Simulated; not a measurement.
## Rh wire along [100], 4 atoms a period: bands by functional and under strain

Wanted: the relaxed geometry and the bands of the Rh wire along [100], 4 atoms a period.

Calculated with an electronic-structure code; DFT PBE, plane waves, PAW; relaxation of a wire's period, in the first sound run; inputs show where later runs differ.

## (1) The starting structure

The cell holds 4 atoms: 4 Rh. Cell: a = 8.715 Å, b = 8.715 Å, c = 3.830 Å, α = 90.0°, β = 90.0°, γ = 90.0°. Vacuum lies along a and b. The structure's axis is c.

## (2) The relaxed wire

Band widths follow the bond lengths, so the wire is relaxed first. The atoms and the third cell vector are free; the box across stays fixed as vacuum. Moments are seeded so that a magnetic state can form if it lies lower. A Fermi-Dirac smearing is set since the result may be a metal. The pressure printed is a third of the stress's trace over the whole box, vacuum included; only the stress along the axis is relaxed.

File input.yaml:

```yaml
crystal:
  lattice:
    - [8.715, 0.0, 0.0]
    - [0.0, 8.715, 0.0]
    - [0.0, 0.0, 3.83]
  atoms:
    - { symbol: Rh, position: [0.390131956, 0.390131956, 0.0], spin: 0.8 }
    - { symbol: Rh, position: [0.609868044, 0.609868044, 0.0], spin: 0.8 }
    - { symbol: Rh, position: [0.390131956, 0.609868044, 0.5], spin: 0.8 }
    - { symbol: Rh, position: [0.609868044, 0.390131956, 0.5], spin: 0.8 }
magnetization:
  spin_polarized: true
kpoints:
  mp_grid: { grid: [1, 1, 21] }
scf:
  occupations: { method: fermi_dirac, width: 0.05 }
hamiltonian:
  xc: pbe
relax:
  cell: { fix: [a, b, alpha, beta, gamma] }
  max_steps: 60
```

The run is started by

```bash
$ dft run input.yaml --threads 8 --pin off --max-ram 16384MiB --backend cpu --events-out ev --progress --plain --runs-dir out
```

Numbers of over 12 decimals in the logs are rounded to 6 here.

The program printed:

```text
Engine: dft, aarch64-unknown-linux-gnu
Pseudopotentials: kind: paw
Pseudopotential: Rh, paw, valence charge 17, recommended cutoff 420 eV (normal), Rh.paw
Functional definition: PBE
  parameter kappa = 0.804
  parameter beta = 0.066725
  exchange = pbe_x(kappa = kappa, mu = beta*pi^2/3)
  correlation = pbe_c(beta = beta)
Crystal: 4 atoms, lattice volume = 290.893 Å³
Basis set: ecut = 420 eV, 5701 PW (Γ), exchange–correlation on 120×120×54 points (8 copies of the dense FFT grid, shifted against one another)
Bands: 43, of which v1, the nominal top of the filled ones, is band 34 counted from 1 (33 counted from 0)
Symmetry: 16 space group operations
Space group: P42/mcm (ITA 132), of the structure as read, at distance tolerance 6.6e-5 Å
Magnetic group: BNS 132.447 (UNI 1107), of the structure as read, at distance tolerance 6.6e-5 Å
k-points: 11 of 21
Non-local potential: Rh, projectors of the file, l = 0: 3, l = 1: 2, l = 2: 2, l = 3: 1
PAW form: soft (Blöchl's): semilocal exchange-correlation on the pseudo side does not see the compensation charge
PAW one-centre angular grid: Rh, 590 points (default); XC on 64 Gauss nodes
Initial density: superposition of atomic densities (neutral atoms: chi_scale 0, normalization atom)
Starting moments: Σ|m| = 3.2 μB on 4 of 4 sites
Initial wavefunctions: pseudopotential atomic-orbital guess
Functional: x = pbe(κ = 0.804, μ = 0.219515), c = pbe(β = 0.066725)
SCF iter   1: F=—  HF=-25604.255154 eV  |F-HF|=—  |Δ(HF+E_count)|=         —  Δρ=2.01e-2 (↑1.29e-2 ↓2.01e-2)  dr2=6.29e0  dr2_m=1.40e-1  M=3.610 μB ∫|m|=3.612 μB  β_m=0.30  ethr=3.10e-3  ⟨swp⟩=6.5  Hψ=3778  notcnv=0  defer=1
Mixer restart at iter 1: flushing history
preconditioner: auto → LDOS  [metal: Δε(μ)=0.014 eV  Ē_g=4.195 eV  σ=0.050 eV  W_gap=0.07  n_scr=42 (ndim 8)  ℏωp=13.1 eV  f_vac=0.599  D(μ)=18.08/eV (n_scr^D=168)]
spin=Collinear: LDOS preconditioning applied to the charge; magnetization (m = ρ↑ − ρ↓) channel mixes plain (no charge-response kernel on spin).
SCF iter   2: F=—  HF=-25602.602716 eV  |F-HF|=—  |Δ(HF+E_count)|=    1.65e0  Δρ=1.23e-2 (↑7.89e-3 ↓1.23e-2)  dr2=1.17e0  dr2_m=1.25e-1  M=3.847 μB ∫|m|=3.858 μB  β_m=0.39  ethr=3.10e-3  ⟨swp⟩=2.2  Hψ=1707  notcnv=0  defer=14
SCF iter   3: F=—  HF=-25602.409002 eV  |F-HF|=—  |Δ(HF+E_count)|=   1.94e-1  Δρ=6.83e-3 (↑6.83e-3 ↓6.72e-3)  dr2=1.46e-1  dr2_m=9.34e-2  M=4.248 μB ∫|m|=4.286 μB  β_m=0.64  ethr=1.72e-3  ⟨swp⟩=2.0  Hψ=1592  notcnv=0  defer=14
SCF iter   4: F=—  HF=-25602.701621 eV  |F-HF|=—  |Δ(HF+E_count)|=         —  Δρ=7.64e-3 (↑7.64e-3 ↓7.43e-3)  dr2=1.51e-2  dr2_m=1.38e-1  M=5.315 μB ∫|m|=5.430 μB  β_m=0.64  ethr=2.15e-4  ⟨swp⟩=2.7  Hψ=1647  notcnv=0  defer=14
Mixer restart at iter 4: flushing history
SCF iter   5: F=—  HF=-25602.692349 eV  |F-HF|=—  |Δ(HF+E_count)|=   9.27e-3  Δρ=3.56e-3 (↑3.32e-3 ↓3.56e-3)  dr2=2.71e-3  dr2_m=2.93e-2  M=5.380 μB ∫|m|=5.528 μB  β_m=0.82  ethr=2.22e-5  ⟨swp⟩=2.0  Hψ=1529  notcnv=0  defer=14
SCF iter   6: F=—  HF=-25602.693667 eV  |F-HF|=—  |Δ(HF+E_count)|=   1.32e-3  Δρ=5.86e-4 (↑4.75e-4 ↓5.86e-4)  dr2=5.29e-4  dr2_m=4.43e-4  M=5.462 μB ∫|m|=5.650 μB  β_m=0.77  ethr=3.99e-6  ⟨swp⟩=2.3  Hψ=1957  notcnv=0  defer=14
SCF iter   7: F=—  HF=-25602.693899 eV  |F-HF|=—  |Δ(HF+E_count)|=   2.32e-4  Δρ=3.42e-4 (↑1.31e-4 ↓3.42e-4)  dr2=1.32e-4  dr2_m=1.28e-4  M=5.482 μB ∫|m|=5.673 μB  β_m=0.88  ethr=7.78e-7  ⟨swp⟩=2.8  Hψ=1828  notcnv=0  defer=14
SCF iter   8: F=—  HF=-25602.694075 eV  |F-HF|=—  |Δ(HF+E_count)|=   1.76e-4  Δρ=6.66e-5 (↑4.41e-5 ↓6.66e-5)  dr2=1.48e-5  dr2_m=4.43e-6  M=5.498 μB ∫|m|=5.695 μB  β_m=0.89  ethr=1.94e-7  ⟨swp⟩=2.0  Hψ=1765  notcnv=0  defer=14
SCF iter   9: F=—  HF=-25602.694086 eV  |F-HF|=—  |Δ(HF+E_count)|=   1.15e-5  Δρ=3.46e-5 (↑1.68e-5 ↓3.46e-5)  dr2=8.38e-6  dr2_m=5.83e-7  M=5.502 μB ∫|m|=5.699 μB  β_m=0.78  ethr=2.18e-8  ⟨swp⟩=2.7  Hψ=1921  notcnv=0  defer=14
SCF iter  10: F=—  HF=-25602.694086 eV  |F-HF|=—  |Δ(HF+E_count)|=   6.80e-7  Δρ=1.89e-5 (↑9.82e-6 ↓1.89e-5)  dr2=1.14e-6  dr2_m=2.00e-7  M=5.502 μB ∫|m|=5.699 μB  β_m=0.70  ethr=1.23e-8  ⟨swp⟩=2.0  Hψ=1351  notcnv=0  defer=14
SCF iter  11: F=—  HF=-25602.694086 eV  |F-HF|=—  |Δ(HF+E_count)|=   9.45e-8  Δρ=3.34e-6 (↑2.14e-6 ↓3.34e-6)  dr2=3.00e-8  dr2_m=1.25e-8  M=5.503 μB ∫|m|=5.699 μB  β_m=0.85  ethr=1.68e-9  ⟨swp⟩=2.0  Hψ=1472  notcnv=0  defer=14
SCF iter  12: F=-25602.694086 eV  HF=-25602.694086 eV  |F-HF|=2.64e-9  |Δ(HF+E_count)|=   4.32e-8  Δρ=1.06e-6 (↑8.00e-7 ↓1.06e-6)  dr2=1.55e-9  dr2_m=1.69e-9  M=5.502 μB ∫|m|=5.699 μB  ethr=4.41e-11  ⟨swp⟩=2.0  Hψ=3230  notcnv=0
SCF 1 converged in 12 iterations: F = -25602.694086 eV  dr2 = 1.55e-9
  greatest PAW one-centre occupation: 1.000 electrons in one spin orbital (limit 2), on the Rh atom at site 3 (counted from 0), in its partial waves of l = 0
relax step   1: F+E_penalty+E_count = -25602.69408573 eV  Δ(F+E_penalty+E_count) = +0.000e0 eV  max|allowed force component| = 1.283e0 eV/Å  Δτ_max = 0.0000 Å  P = -3.457 GPa  Ω = 290.893 Å³  fix = [a, b, alpha, beta, gamma]  reactions: a -2.843, b -2.843 GPa  (12 SCF iters, dr2 threshold 1.00e-7 eV, accepted)
Crystal: 4 atoms, lattice volume = 276.718 Å³
Basis set: ecut = 420 eV, 5413 PW (Γ), exchange–correlation on 120×120×54 points (8 copies of the dense FFT grid, shifted against one another)
Initial density: handed on by an earlier stage of this run
Starting moments: Σ|m| = 3.2 μB on 4 of 4 sites; this step starts from the density that it was given
Initial wavefunctions: those handed on with the density
iter 1 solved again at ethr=3.40e-4 eV; its pass at ethr=3.10e-3 eV (dr2=2.31e-1 eV) is discarded
SCF iter   1: F=—  HF=-25602.729860 eV  |F-HF|=—  |Δ(HF+E_count)|=         —  Δρ=1.17e-2 (↑1.17e-2 ↓9.76e-3)  dr2=2.39e-1  dr2_m=2.05e-1  M=4.669 μB ∫|m|=4.789 μB  β_m=0.30  ethr=3.40e-4  ⟨swp⟩=1.2  Hψ=4725  notcnv=0
preconditioner: auto → LDOS  [metal: Δε(μ)=0.004 eV  Ē_g=4.697 eV  σ=0.050 eV  W_gap=0.02  n_scr=42 (ndim 8)  ℏωp=13.4 eV  f_vac=0.650  D(μ)=15.30/eV (n_scr^D=150)]
spin=Collinear: LDOS preconditioning applied to the charge; magnetization (m = ρ↑ − ρ↓) channel mixes plain (no charge-response kernel on spin).
SCF iter   2: F=—  HF=-25602.666178 eV  |F-HF|=—  |Δ(HF+E_count)|=   6.37e-2  Δρ=7.58e-3 (↑7.58e-3 ↓6.99e-3)  dr2=8.57e-2  dr2_m=1.00e-1  M=4.667 μB ∫|m|=4.783 μB  β_m=0.52  ethr=3.40e-4  ⟨swp⟩=2.2  Hψ=1540  notcnv=0
[...]
relax step  10: F+E_penalty+E_count = -25604.09920535 eV  Δ(F+E_penalty+E_count) = -5.284e-1 eV  max|allowed force component| = 2.736e-1 eV/Å  Δτ_max = 0.0720 Å  P = -1.061 GPa  Ω = 220.903 Å³  energy of the carried Pulay correction = +7.964e-3 eV  fix = [a, b, alpha, beta, gamma]  reactions: a +0.744, b +0.744 GPa  (10 SCF iters, dr2 threshold 4.00e-7 eV, accepted)
relax step  11: F+E_penalty+E_count = -25604.62440783 eV  Δ(F+E_penalty+E_count) = -5.252e-1 eV  max|allowed force component| = 5.541e-4 eV/Å  Δτ_max = 0.0558 Å  P = -1.698 GPa  Ω = 206.623 Å³  energy of the carried Pulay correction = +9.866e-3 eV  fix = [a, b, alpha, beta, gamma]  reactions: a -0.186, b -0.186 GPa  (10 SCF iters, dr2 threshold 4.00e-7 eV, accepted)
relax step  12: F+E_penalty+E_count = -25604.79514214 eV  Δ(F+E_penalty+E_count) = -1.707e-1 eV  max|allowed force component| = 1.087e-1 eV/Å  Δτ_max = 0.0349 Å  P = +0.746 GPa  Ω = 192.379 Å³  energy of the carried Pulay correction = +1.187e-2 eV  fix = [a, b, alpha, beta, gamma]  reactions: a +0.194, b +0.194 GPa  (14 SCF iters, dr2 threshold 4.00e-7 eV, accepted)
relax step  13: F+E_penalty+E_count = -25604.80775873 eV  Δ(F+E_penalty+E_count) = -1.262e-2 eV  max|allowed force component| = 1.872e-3 eV/Å  Δτ_max = 0.0003 Å  P = -0.140 GPa  Ω = 194.675 Å³  energy of the carried Pulay correction = +1.154e-2 eV  fix = [a, b, alpha, beta, gamma]  reactions: a -0.213, b -0.213 GPa  (14 SCF iters, dr2 threshold 4.00e-7 eV, accepted)
Basis set: ecut = 420 eV, 3833 PW (Γ), exchange–correlation on 120×120×36 points (8 copies of the dense FFT grid, shifted against one another)
Initial wavefunctions: pseudopotential atomic-orbital guess (no wavefunctions were taken with the density)
iter 1 solved again at ethr=9.74e-7 eV; its pass at ethr=3.10e-3 eV (dr2=6.62e-4 eV) is discarded
SCF iter   1: F=—  HF=-25604.799298 eV  |F-HF|=—  |Δ(HF+E_count)|=         —  Δρ=2.44e-4 (↑2.44e-4 ↓2.44e-4)  dr2=1.27e-4  dr2_m=1.60e-10  M=-0.003 μB ∫|m|=0.003 μB  β_m=0.65  ethr=9.74e-7  ⟨swp⟩=3.4  Hψ=6418  notcnv=0
preconditioner: auto → LDOS  [metal: Δε(μ)=0.041 eV  Ē_g=5.089 eV  σ=0.050 eV  W_gap=0.20  n_scr=12 (ndim 8)  ℏωp=16.0 eV  f_vac=0.565  D(μ)=11.25/eV (n_scr^D=118)]
spin=Collinear: LDOS preconditioning applied to the charge; magnetization (m = ρ↑ − ρ↓) channel mixes plain (no charge-response kernel on spin).
SCF iter   2: F=—  HF=-25604.799327 eV  |F-HF|=—  |Δ(HF+E_count)|=   2.89e-5  Δρ=6.77e-5 (↑6.77e-5 ↓6.77e-5)  dr2=7.16e-6  dr2_m=6.79e-11  M=-0.003 μB ∫|m|=0.003 μB  β_m=0.50  ethr=1.87e-7  ⟨swp⟩=3.0  Hψ=1784  notcnv=0
SCF iter   3: F=—  HF=-25604.799336 eV  |F-HF|=—  |Δ(HF+E_count)|=   9.22e-6  Δρ=3.35e-5 (↑3.35e-5 ↓3.35e-5)  dr2=1.89e-6  dr2_m=6.72e-11  M=-0.003 μB ∫|m|=0.003 μB  β_m=0.62  ethr=1.05e-8  ⟨swp⟩=2.0  Hψ=1342  notcnv=0
SCF iter   4: F=—  HF=-25604.799340 eV  |F-HF|=—  |Δ(HF+E_count)|=   3.85e-6  Δρ=5.41e-6 (↑5.37e-6 ↓5.41e-6)  dr2=1.36e-7  dr2_m=6.66e-11  M=-0.003 μB ∫|m|=0.003 μB  β_m=0.72  ethr=2.78e-9  ⟨swp⟩=2.0  Hψ=1340  notcnv=0
SCF iter   5: F=—  HF=-25604.799340 eV  |F-HF|=—  |Δ(HF+E_count)|=   1.08e-7  Δρ=2.06e-6 (↑2.06e-6 ↓1.90e-6)  dr2=5.20e-8  dr2_m=8.22e-11  M=-0.003 μB ∫|m|=0.003 μB  β_m=0.61  ethr=2.00e-10  ⟨swp⟩=2.7  Hψ=1786  notcnv=0
SCF iter   6: F=—  HF=-25604.799340 eV  |F-HF|=—  |Δ(HF+E_count)|=   8.74e-9  Δρ=6.46e-7 (↑6.46e-7 ↓5.35e-7)  dr2=6.56e-9  dr2_m=9.38e-11  M=-0.003 μB ∫|m|=0.003 μB  β_m=0.70  ethr=7.64e-11  ⟨swp⟩=2.0  Hψ=1346  notcnv=0
SCF iter   7: F=—  HF=-25604.799340 eV  |F-HF|=—  |Δ(HF+E_count)|=   1.26e-9  Δρ=3.89e-7 (↑3.89e-7 ↓2.76e-7)  dr2=2.80e-10  dr2_m=1.64e-10  M=-0.003 μB ∫|m|=0.003 μB  β_m=0.85  ethr=9.64e-12  ⟨swp⟩=2.0  Hψ=1333  notcnv=0
SCF iter   8: F=—  HF=-25604.799340 eV  |F-HF|=—  |Δ(HF+E_count)|=   2.92e-8  Δρ=3.12e-7 (↑2.96e-7 ↓3.12e-7)  dr2=1.64e-11  dr2_m=1.60e-10  M=-0.003 μB ∫|m|=0.003 μB  β_m=0.92  ethr=1.00e-12  ⟨swp⟩=3.0  Hψ=1562  notcnv=0
SCF iter   9: F=-25604.799340 eV  HF=-25604.799340 eV  |F-HF|=2.55e-11  |Δ(HF+E_count)|=  1.02e-10  Δρ=1.35e-7 (↑1.01e-7 ↓1.35e-7)  dr2=1.44e-11  dr2_m=1.89e-11  M=-0.003 μB ∫|m|=0.003 μB  ethr=1.00e-12  ⟨swp⟩=3.6  Hψ=3578  notcnv=0
the starting moments were not kept: the SCF closed with an absolute magnetisation of 3.0e-3 μB, where they sum to 3.2 μB in size (4 sites). That is at most 0.1 of that sum.
SCF 14 converged in 9 iterations: F = -25604.799340 eV  dr2 = 1.44e-11
relax step  14: F+E_penalty+E_count = -25604.79934026 eV  Δ(F+E_penalty+E_count) = +8.418e-3 eV  max|allowed force component| = 3.965e-3 eV/Å  Δτ_max = 0.0000 Å  P = -0.137 GPa  Ω = 194.675 Å³  fix = [a, b, alpha, beta, gamma]  reactions: a -0.209, b -0.209 GPa  stress off target by 7.81e-3 GPa on what of the cell is left free  SCF on the basis re-selected at this cell (its energy is not comparable with the rows above)  (9 SCF iters)
basis re-selected at this cell: Δ(F+E_penalty+E_count) = +8.418e-3 eV, ΔP = +0.003 GPa vs the last step (what re-selecting the basis moved, of the pressure what is left beyond the Pulay correction that the steps carried, after the strain that the cell walked since its last selection, with what the two solves' SCF thresholds leave and, on support functions, any second-order correction that the steps lacked; it is no measure of the basis error at this ecutwfc). The dense FFT grid was sized anew with the basis: this SCF ran on 60×60×18 points, the steps before it on 60×60×27, so part of this shift can come from that change (see relax.cell in the input reference). [rest of the remark cut]
SCF converged after 9 iterations
Magnetization: -0.0030 μB (33.9985 up, 34.0015 down)
Absolute magnetization: 0.0030 μB (∫|ρ↑−ρ↓|, with the PAW one-centre terms)
Spin contamination: 0.0000 ħ² per cell (⟨S²⟩ above its minimum at these occupations)
Per-site moments (μB) at R_I (Å): [(-0.000622959, 1.057302), (-0.000622959, 1.057302), (-0.000622959, 1.057302), (-0.000622959, 1.057302)]
Free energy (F): -25604.799340 eV
Harris-Foulkes:  -25604.799340 eV  (|F-HF|=2.55e-11)
Internal energy: -25604.706076 eV  (E = F + TS)
E sigma→0 (E₀):  -25604.752708 eV
Entropy (-TS):   -0.093264 eV (-23.316 meV/atom)
Fermi energy:    3.022002 eV
--- Per-component energies (eV) ---
  E_band       = -1606.132997
  E_kinetic    = 2290.875437
  E_local      = -24969.891909  (includes V_loc(G=0)·N_el)
  E_nonlocal   = 1431.779204
  E_hartree    = 10918.394082
  E_xc         = -879.528035
  E_vxc        = -1102.817538  (∫ρ·V_xc dr)
  E_paw        = -14353.060810  (= ΣΔE_a)
  E_vpaw       = -1092.870104  (= ΣTr[D̂ρ^β])
  E_aug_tail   = 0.003534  (compensation charges beyond the density's cutoff)
  E_ewald      = -43.277579
  E_smearing   = -0.093264  (= −TS)
  E_closure    = 0.000000  (closes the sum)
  Σ components = -25604.799340   (vs F -25604.799340, Δ=0.00e0)
--- Forces (eV/Å), atoms counted from 1 ---
  atom   1  Rh    -0.00396488    -0.00396488     0.00000000
  atom   2  Rh     0.00396488     0.00396488    -0.00000000
  atom   3  Rh    -0.00396488     0.00396488     0.00000000
  atom   4  Rh     0.00396488    -0.00396488     0.00000000
  max |Σ_I F_I| component: 8.67e-19 eV/Å
--- Stress (GPa, compression-positive) ---
       -0.208783       0.000000      -0.000000
        0.000000      -0.208783      -0.000000
       -0.000000      -0.000000       0.007813
  P = ⅓ Tr σ = -0.1366 GPa (-1.366 kbar)
--- Relaxed structure (13 steps of the walk, 13 accepted, 1 SCFs on fresh bases) ---
  F+E_penalty+E_count = -25604.79934026 eV   max|allowed force component| = 3.965e-3 eV/Å   (the final SCF, on the basis selected at the relaxed cell)
  cell:  # Å, volume = 194.6748 Å³
    - [8.715, 0.0, 0.0]
    - [0.0, 8.715, 0.0]
    - [0.0, 0.0, 2.563156]
  atoms:
    - { symbol: Rh, position: [0.371384, 0.371384, 0.0] }
    - { symbol: Rh, position: [0.628616, 0.628616, 0.0] }
    - { symbol: Rh, position: [0.371384, 0.628616, 0.5] }
    - { symbol: Rh, position: [0.628616, 0.371384, 0.5] }
```

Elapsed: 43 s, on 8 threads of Arm Neoverse V1, shared host; peak memory 0.95 GiB; 5.3 min of CPU time.

Step by step:

| step | energy less that of the first step (eV) | largest force component (eV/Å) | pressure (GPa) | volume (Å³) |
| --- | --- | --- | --- | --- |
| 1 | 0.0000 | 1.2833 | -3.46 | 290.89 |
| 2 | -0.0142 | 1.4563 | 3.20 | 276.72 |
| 3 | -0.4876 | 0.4545 | 0.39 | 280.21 |
| 4 | -0.5422 | 0.3983 | -1.21 | 271.70 |
| 5 | -0.5918 | 0.0072 | -0.18 | 265.92 |
| 6 | -0.5945 | 0.0106 | -0.16 | 264.64 |
| 7 | -0.6029 | 0.0162 | -0.12 | 257.78 |
| 8 | -0.6249 | 0.1334 | 0.03 | 249.83 |
| 9 | -0.8768 | 0.5290 | -0.05 | 235.29 |
| 10 | -1.4051 | 0.2736 | -1.06 | 220.90 |
| 11 | -1.9303 | 0.0006 | -1.70 | 206.62 |
| 12 | -2.1011 | 0.1087 | 0.75 | 192.38 |
| 13 | -2.1137 | 0.0019 | -0.14 | 194.67 |
| 14* | -2.1053 | 0.0040 | -0.14 | 194.67 |

Relaxation steps marked * repeat the geometry before them on a plane-wave basis chosen anew for their cell, so energy and pressure can jump there.

The run keeps the 16 symmetry operations that it works with, so distortions that break them were not tested.

```csv
cell as run,before,after,change
c (Å),3.830,2.563,-33.1 %
```

The atoms that moved most (Å, along periodic axes as changes of fractional coordinates times the final cell, across vacuum about the mean position):

```
atom      dx      dy     dz  length
 Rh1  -0.163  -0.163  0.000   0.231
 Rh2   0.163   0.163  0.000   0.231
 Rh3  -0.163   0.163  0.000   0.231
 Rh4   0.163  -0.163  0.000   0.231
```

The relaxed structure:

```xyz
4
Lattice="8.7150 0.0000 0.0000 0.0000 8.7150 0.0000 0.0000 0.0000 2.5632" Properties=species:S:1:pos:R:3
Rh    3.2366    3.2366    0.0000
Rh    5.4784    5.4784    0.0000
Rh    3.2366    5.4784    1.2816
Rh    5.4784    3.2366    1.2816
```

This step gave:

```
energy at zero smearing    : -25604.7527 eV
total moment               : 0 μB
absolute moment            : 0 μB
cell length along the wire : 2.563 Å
```

The cell's length comes to 2.563 Å with no moment. That is -33 % against the start, more than a small adjustment. 4 contacts a cell pass between under 1.1 and over 1.27 times the sum of covalent radii, so the wire has rearranged from the shape that names it.

(Continued in part 2 of 3.)

[Logs are printed without paths, hosts, clocks, repeated set-up lines and the standing remarks that a program may print on its own settings, such as how far it seeks lower states.]

[Hosts, paths, dates, database ids (printed as entryN), source tags and the programs' standing remarks are cut or masked in the printed files.]
